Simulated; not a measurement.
# Thickness series of a HfB2/SiC/TaN junction, part 4 of 7

How fast does the current through HfB2/SiC/TaN fall with each added layer? The lower electrode is HfB2 AlB2(0001), the upper one TaN rock salt(111); the barrier is SiC zinc blende(111) (whole bilayers). In the first transport cell, after relaxation, the nearest pair of electrode and barrier is B–Si at 2.95 Å, along the normal, too long for a bond, at the lower face and N–Si at 1.79 Å, along the normal, at the upper one. A gap without bonds adds to the barrier. All share a net of side 3.097 Å, which strains the lower electrode by -1.7 %, the upper one by -0.9 % and the barrier by +0.0 %, against typed lattice constants near PBE's. The first steps treat the bulk electrodes alone.

PBE DFT, plane waves, PAW files (the session's first sound run).

So far. Step 4 (Relaxing the interfaces): The largest force component on a free atom ends at 0.019 eV/Å. At one or more of this run's solves the program warned of density in the dipole ramp over its bound, where dipole, forces and levels can be off.

## (5) T(E) of the junction

This step: PBE DFT, plane waves, PAW files; ballistic transmission by layer matching between semi-infinite leads.

System of this step: HfB2/SiC/TaN. The cell holds 44 atoms: 16 B, 7 Hf, 3 C, 3 Si, 8 N and 7 Ta. Its edges and angles: a = 3.097 Å, b = 3.097 Å, c = 66.302 Å, α = 90.0°, β = 90.0°, γ = 120.0°. Regions: left electrode, 23 atoms (16 B and 7 Hf); barrier, 6 atoms (3 C and 3 Si); right electrode, 15 atoms (8 N and 7 Ta). Vacuum lies along c.

The relaxed core is set between ideal electrode layers (this cell holds 6 atomic planes between the electrodes; where that differs from the relaxed slab, whole periods were copied in or cut out without a new relaxation), which the solver continues as semi-infinite leads. A wide energy window on a coarse mesh (12×12) shows where the Fermi level lies against the barrier's bands; the projected density of states shows how far the metals' states reach in.

The input, input.yaml:

```yaml
crystal:
  lattice:
    - [3.097, 0.0, 0.0]
    - [-1.5485, 2.6820806755, 0.0]
    - [0.0, 0.0, 66.3016068507]
  atoms:
    - { symbol: B, position: [0.33333333, 0.66666667, 0.105578135] }
    - { symbol: B, position: [0.66666667, 0.33333333, 0.105578135] }
    - { symbol: Hf, position: [0.0, 0.0, 0.1320977164] }
    - { symbol: B, position: [0.33333333, 0.66666667, 0.1586172978] }
    - { symbol: B, position: [0.66666667, 0.33333333, 0.1586172978] }
    - { symbol: Hf, position: [0.0, 0.0, 0.1851368792] }
    - { symbol: B, position: [0.33333333, 0.66666667, 0.2116564605] }
    - { symbol: B, position: [0.66666667, 0.33333333, 0.2116564605] }
    - { symbol: Hf, position: [0.0, 0.0, 0.2381760419] }
    - { symbol: B, position: [0.33333333, 0.66666667, 0.2646956233] }
    - { symbol: B, position: [0.66666667, 0.33333333, 0.2646956233] }
    - { symbol: Hf, position: [0.0, 0.0, 0.2912152047] }
    - { symbol: B, position: [0.33333333, 0.66666667, 0.3177347861] }
    - { symbol: B, position: [0.66666667, 0.33333333, 0.3177347861] }
    - { symbol: Hf, position: [0.0, 0.0, 0.3442543674] }
    - { symbol: B, position: [0.33333333, 0.66666667, 0.3707739488] }
    - { symbol: B, position: [0.66666667, 0.33333333, 0.3707739488] }
    - { symbol: Hf, position: [0.0, 0.0, 0.3972935302] }
    - { symbol: B, position: [0.33333333, 0.66666667, 0.4238131116] }
    - { symbol: B, position: [0.66666667, 0.33333333, 0.4238131116] }
    - { symbol: Hf, position: [0.0, 0.0, 0.450332693] }
    - { symbol: B, position: [0.33333333, 0.66666667, 0.4755313393] }
    - { symbol: B, position: [0.66666667, 0.33333333, 0.4756655843] }
    - { symbol: C, position: [0.0, 0.0, 0.5142894535] }
    - { symbol: Si, position: [0.33333333, 0.66666667, 0.5200304326] }
    - { symbol: C, position: [0.33333333, 0.66666667, 0.5500629122] }
    - { symbol: Si, position: [0.66666667, 0.33333333, 0.5588706622] }
    - { symbol: C, position: [0.66666667, 0.33333333, 0.5881554548] }
    - { symbol: Si, position: [0.0, 0.0, 0.5969432538] }
    - { symbol: "N", position: [0.0, 0.0, 0.6239271249] }
    - { symbol: Ta, position: [0.33333333, 0.66666667, 0.6417015532] }
    - { symbol: "N", position: [0.66666667, 0.33333333, 0.6611415772] }
    - { symbol: Ta, position: [0.0, 0.0, 0.6805816011] }
    - { symbol: "N", position: [0.33333333, 0.66666667, 0.7000216251] }
    - { symbol: Ta, position: [0.66666667, 0.33333333, 0.7194616491] }
    - { symbol: "N", position: [0.0, 0.0, 0.7389016731] }
    - { symbol: Ta, position: [0.33333333, 0.66666667, 0.7583416971] }
    - { symbol: "N", position: [0.66666667, 0.33333333, 0.7777817211] }
    - { symbol: Ta, position: [0.0, 0.0, 0.7972217451] }
    - { symbol: "N", position: [0.33333333, 0.66666667, 0.816661769] }
    - { symbol: Ta, position: [0.66666667, 0.33333333, 0.836101793] }
    - { symbol: "N", position: [0.0, 0.0, 0.855541817] }
    - { symbol: Ta, position: [0.33333333, 0.66666667, 0.874981841] }
    - { symbol: "N", position: [0.66666667, 0.33333333, 0.894421865] }
kpoints:
  mp_grid: { grid: [12, 12, 1] }
scf:
  occupations: { method: fermi_dirac, width: 0.1 }
  max_iter: 150
hamiltonian:
  xc: pbe
output:
  transmission:
    kmesh: [12, 12]
    e_range: [-4, 2]
    de: 0.1
    leads: [[9, 12], [36, 38]]
  dos: { projected: true, e_range: [-6, 5], de: 0.05 }
  write_potential: true
  write_density: true
  volumetric_format: npy
  elf: true
```

On the command line:

```
> dft run input.yaml --threads 4 --pin off --max-ram 10240MiB --backend cpu --events-out ev --progress --plain --runs-dir out
```

Numbers of over 12 decimals in the logs are rounded to 6 here.

Output:

```text
[...]
Crystal: 44 atoms, lattice volume = 550.728 Å³
Basis set: ecut = 420 eV, 10697 PW (Γ)
Bands: 237, of which v1, the nominal top of the filled ones, is band 193 counted from 1 (192 counted from 0)
Symmetry: 6 space group operations
[...]
k-points: 19 of 144 (time reversal used)
[...]
SCF iter   1: F=—  HF=-187832.050680 eV  |F-HF|=—  |Δ(HF+E_count)|=         —  Δρ=1.22e-2  dr2=1.45e2  ethr=1.77e-3  ⟨swp⟩=7.8  Hψ=22277  notcnv=0  defer=125
[...]
SCF iter  12: F=-187831.600976 eV  HF=-187831.600976 eV  |F-HF|=1.11e-8  |Δ(HF+E_count)|=   1.60e-9  Δρ=8.29e-7  dr2=1.75e-8  ethr=2.60e-11  ⟨swp⟩=16.6  Hψ=17915  notcnv=0
SCF 1 converged in 12 iterations: F = -187831.600976 eV  dr2 = 1.75e-8
[...]
transmission: 116 of 1121 steps passed
transmission: 226 of 1121 steps passed
[...]
transmission: 1121 of 1121 steps passed
WARN: The output density's exchange-correlation potential varies sharply where the density is thin. Do not read a vacuum level from v_tot or v_xc, or from such a field of the output density. On a cell that repeats whose density bears no net charge and no dipole along the vacuum's axis use v_es (v_loc + v_h of the components); under efield.dipole_correction with no amplitude use v_es + v_field, which holds any externa [...]
SCF converged after 12 iterations
Free energy (F): -187831.600976 eV
[...]
Internal energy: -187831.212296 eV  (E = F + TS)
E sigma→0 (E₀):  -187831.406636 eV
Entropy (-TS):   -0.388680 eV (-8.834 meV/atom)
Fermi energy:    13.538368 eV
[...]
--- Band table (eV; the first three rows and the last of 19) ---
  k-point 0: bands = [... 189 lower, 13.3781, 13.3781, 13.6026, 13.6026, 13.6171, 13.7695, 13.7695, 14.0665, ... 40 higher]
  k-point 1: bands = [... 189 lower, 13.1111, 13.1434, 13.4030, 13.4500, 13.4959, 13.6811, 13.7748, 13.9363, ... 40 higher]
  k-point 2: bands = [... 189 lower, 13.0175, 13.0207, 13.0978, 13.2208, 13.4885, 13.6999, 13.7335, 13.9815, ... 40 higher]
  k-point 18: bands = [... 189 lower, 13.4952, 13.5547, 13.6014, 13.6294, 13.8984, 13.8984, 14.0732, 14.1458, ... 40 higher]
--- Transmission ---
  basis      : 73 plane waves across, 59 finite elements along
  points     : 19, standing for a mesh of 12 x 12
  energies   : 61 from -4.000000 to 2.000000 eV about the Fermi level, 0.100000 eV apart; the leads are filled to 0.000000 eV, and channels, transmission and decay are at 0.000000 eV
  crystal 0  : B2Hf1, at the sites [9, 12], period 3.5166 Å, over 24.62 Å; its Hamiltonian steps by up to 63.7 meV: too much for a lead, lay more layers or, if its atoms are ordered, name the step of that order
    offset         : up to 0.0000 Å between an atom of the period and one for which it stands
    channels       : 3.402778e-1 a spin
    conductance    : none, the energies end too early or step too widely for 300 K: set another output.transmission.e_range or a lower de, or, where they end at an eighth of basis.ecutwfc, a higher one
    slowest decay  : 0.1116 /Å at (0.2500, 0.1667)
  crystal 1  : Ta1N1, at the sites [36, 38], period 2.5778 Å, over 18.04 Å; its Hamiltonian steps by up to 20.9 meV
[...]
channels       : 1.791667e0 a spin
[...]
slowest decay  : 0.0301 /Å at (0.3333, 0.3333)
  junction   : crystal 0 to crystal 1, 20.89 to 50.15 Å
    transmission   : 1.926792e-2 a spin
[...]
```

Elapsed: 3.5 min, on 4 threads of Arm Neoverse V2, shared host; peak memory 4.5 GiB; 14 min of CPU time.

This run has no spin polarisation although its electron count is odd.

Numbers from this step:

```yaml
free_energy: -187831.6010 eV
fermi_energy: 13.54 eV
level_to_which_the_leads_are_filled: 0 eV from the Fermi level
transmission_at_the_fermi_level_a_spin_zone_mean: 0.01927
channels_of_the_lower_lead: 0.3403
channels_of_the_upper_lead: 1.792
potential_step_in_the_lower_lead: 63.7 meV
potential_step_in_the_upper_lead: 20.9 meV
```

One spin. The transmission, zone mean by energy, zero at the Fermi level:

energy (eV), transmission, zone mean and a bar:
```
    -4.00      0.071 #################
    -3.70      0.021 #####
    -3.40      0.006 #
    -3.10      0.015 ###
    -2.90      0.074 ##################
    -2.80      0.087 #####################
    -2.60      0.052 ############
    -2.30      0.124 ##############################
    -2.00      0.058 ##############
    -1.70      0.084 ####################
    -1.60      0.084 ####################
    -1.40      0.054 #############
    -1.10      0.024 #####
    -0.90      0.015 ###
    -0.60      0.018 ####
    -0.30      0.015 ###
     0.00      0.019 ####
     0.30      0.009 ##
     0.60      0.011 ##
     0.90      0.003 
     1.10      0.003 
     1.40      0.003 
     1.70      0.002 
     2.00      0.008 ##
```

One spin. The open channels, zone mean by energy, zero at the Fermi level:

```csv
energy (eV),lower lead,upper lead
-4.00,1.24,0.333
-3.80,1.44,0.326
-3.70,1.19,0.396
-3.50,0.736,0.396
-3.40,0.694,0.396
-3.20,0.465,0.479
-3.00,0.444,0.646
-2.90,0.653,0.729
-2.70,0.681,0.729
-2.50,0.729,0.812
-2.40,0.729,0.854
-2.20,0.771,0.944
-2.10,0.854,1.03
-1.90,0.938,1.21
-1.70,0.729,1.25
-1.60,0.771,1.33
-1.40,0.521,1.38
-1.20,0.646,1.33
-1.10,0.646,1.46
-0.90,0.632,1.54
-0.80,0.632,1.54
-0.60,0.257,1.58
-0.40,0.215,1.83
-0.30,0.257,1.88
-0.10,0.340,1.88
0.00,0.340,1.79
0.10,0.340,1.88
0.20,0.340,1.93
0.40,0.507,1.81
0.50,0.549,1.76
0.70,0.688,2.14
0.90,0.771,2.14
1.00,0.771,2.26
1.20,1.08,2.56
1.40,1.28,2.56
1.50,1.28,2.69
1.70,1.58,2.71
1.80,1.70,2.71
2.00,1.68,2.65
```

Transmission over k1 and k2. At 0.0000 eV from the Fermi level.

Ten even steps from '_' (0.000) to '@' (0.200):
```
________________________
________@@______________
________________________
____@@____++____@@______
________++++++++________
__________++==++________
__________++++++++______
________@@____++____@@__
________________________
________________@@______
________________________
________________________
```
Columns: k1 (b1) from -0.5 to 0.417; rows upwards: k2 (b2) from -0.5 to 0.417.

Open channels of the lower lead over k1 and k2. At 0.0000 eV from the Fermi level.

Values, 12 rows by 12 columns:
```
0.00 0.00 0.00 0.00 0.00 0.00 0.00 0.00 1.00 0.00 0.00 1.00
1.00 0.00 0.00 0.00 2.00 0.00 0.00 0.00 1.00 0.00 0.00 0.00
0.00 0.00 0.00 0.00 0.00 0.00 0.00 0.00 0.00 0.00 0.00 0.00
1.00 0.00 2.00 0.00 0.00 2.00 0.00 0.00 2.00 0.00 1.00 1.00
0.00 0.00 0.00 0.00 2.00 1.00 1.00 2.00 0.00 0.00 0.00 0.00
0.00 0.00 0.00 0.00 0.00 1.00 1.00 1.00 0.00 0.00 0.00 0.00
0.00 0.00 0.00 0.00 0.00 2.00 1.00 1.00 2.00 0.00 0.00 0.00
1.00 1.00 1.00 0.00 2.00 0.00 0.00 2.00 0.00 0.00 2.00 0.00
0.00 0.00 0.00 0.00 0.00 0.00 0.00 0.00 0.00 0.00 0.00 0.00
1.00 0.00 0.00 0.00 1.00 0.00 0.00 0.00 2.00 0.00 0.00 0.00
0.00 1.00 0.00 0.00 1.00 0.00 0.00 0.00 0.00 0.00 0.00 0.00
0.00 0.00 1.00 0.00 1.00 0.00 0.00 0.00 1.00 0.00 1.00 0.00
```
Columns: k1 (b1) from -0.5 to 0.417; rows upwards: k2 (b2) from -0.5 to 0.417.

Open channels of the upper lead over k1 and k2. At 0.0000 eV from the Fermi level.

Ten even steps from '0' (0.00) to '9' (3.00):
```
336666333333
363636363303
666999966633
363999993633
366999999663
333999999933
336699999966
333639999936
633666999966
330336363636
333333366663
333633333633
```
Columns: k1 (b1) from -0.5 to 0.417; rows upwards: k2 (b2) from -0.5 to 0.417.

Projected DOS an atom over height of the atomic layer and energy from the Fermi level. Layers: B2 Hf B2 Hf B2 Hf B2 Hf B2 Hf B2 Hf B2 Hf B2 SiC C Si C Si N Ta N Ta N Ta N Ta N Ta N Ta N Ta N; projections on atoms miss part of the total, and the computed bands can run out at the top of the range; a column is the mean of 3 neighbouring layers, the last of those left over.

Ten even steps from '_' (0.03 states/eV) to '@' (1.49 states/eV), each cell a mean:
```
..--::--......--::--::..
..==::==::__..--::--::..
::--::--::__..--::----**
::--::--::__..**--**--==
::--::--::____**==**====
..--::--..____**==%%====
..--::--..____**==**--==
__....::______++--++::--
__..__..______==::==..::
..______....__--..--....
--______....__--..--::::
....__..::____::..::....
::..__......__....::..::
..::..::::::......::..@@
----::--::--::..__..__##
--------------____..__==
::------------________::
::======::----..______**
..::::::::::==..______..
..::::::..::--....______
....::......--..::..::__
............--------==..
```
Columns: height of the atomic layer (Å) from 8.76 to 58.7 (not evenly spaced); rows upwards: energy from the Fermi level (eV) from -6 to 5.

Valence density in the ca plane at fractional y = 0.333, with atoms of B and Si and C and N and Ta within 0.2 Å of it. It is the smooth field of the valence electrons, not physical close to the nuclei.

Ten steps, logarithmic in the rise over the least value, from '0' (0.1 e/Å³) to '9' (4.3 e/Å³), each cell a mean:
```
21123432223554444566532223334456654443445787
31001221113433456777631011223579875333347999
31000110013321456787641001123689975322358999
31012221123443456777631011233578875333347999
21124443223554434566532233344456654444445777
21245654334554322344433345556544445655554444
21246664334554211234333455566543346665554433
21245554334554322345432345555544445654554444
```
Columns run along c (16.0 Å, from fractional 0.49 to 0.73 of the cell), rows up along a (3.1 Å). Atoms in or near the plane, at fractional coordinates: Si at (0.56, 0.67), C at (0.59, 0.67), N at (0.66, 0.67), Ta at (0.72, 0.67).

ELF in the ca plane at fractional y = 0.333, with atoms of B and Si and C and N and Ta within 0.2 Å of it. It is the smooth field of the valence electrons, not physical close to the nuclei.

Ten even steps from '0' (0.01) to '9' (0.93), each cell a mean:
```
11257776311246887411245421247754567898411232
33564246532355324520011100134323897467510011
44662016654453002420000000122234995037510001
23565346532356445520011110134423787577510011
11257775311136887411356531257864467898411332
32136663123225776312689853357873124675324663
43125553134224665213799963356763002343235773
22136764122225776312689852357874124676324663
```
Columns run along c (16.0 Å, from fractional 0.40 to 0.64 of the cell), rows up along a (3.1 Å). Atoms in or near the plane, at fractional coordinates: B at (0.42, 0.67), B at (0.48, 0.67), Si at (0.56, 0.67), C at (0.59, 0.67).

Electrostatic potential energy in the ca plane at fractional y = 0.333, with atoms of B and Si and C and N and Ta within 0.2 Å of it. With pseudopotentials it is smooth inside the atoms' cores, unlike the true potential.

Ten even steps from '0' (-48 eV) to '9' (16 eV), each cell a mean:
```
99999997668998889999998888878888899864457999
99999973115872159999999998414899998730026899
99999962003850039999999997101799998620015899
99999974125873269999999998525899999740026899
99999998678998889999998888888888899865568998
88899999999999888999987667898766789988889988
87899999999999877899987667898766788999999987
88899999999999888999998778898876789988789988
```
Columns run along c (16.0 Å, from fractional 0.51 to 0.75 of the cell; values clipped at the 3rd and 97th percentile), rows up along a (3.1 Å). Atoms in or near the plane, at fractional coordinates: Si at (0.56, 0.67), C at (0.59, 0.67), N at (0.66, 0.67), Ta at (0.72, 0.67).

At the Fermi level the transmission is 0.019, as a zone mean for one spin on this coarse mesh. At the Fermi level the layers of this cell's barrier hold from 0.020 to 0.79 states an eV and atom. In the worse lead the potential repeats within 64 meV, which the program flags as too much for a lead, so G carries that doubt.

[end of part 4 of 7]

[Logs are printed without paths, hosts, clocks, repeated set-up lines and the standing remarks that a program may print on its own settings, such as how far it seeks lower states.]

[Hosts, paths, dates, database ids (printed as entryN), source tags and the programs' standing remarks are cut or masked in the printed files.]
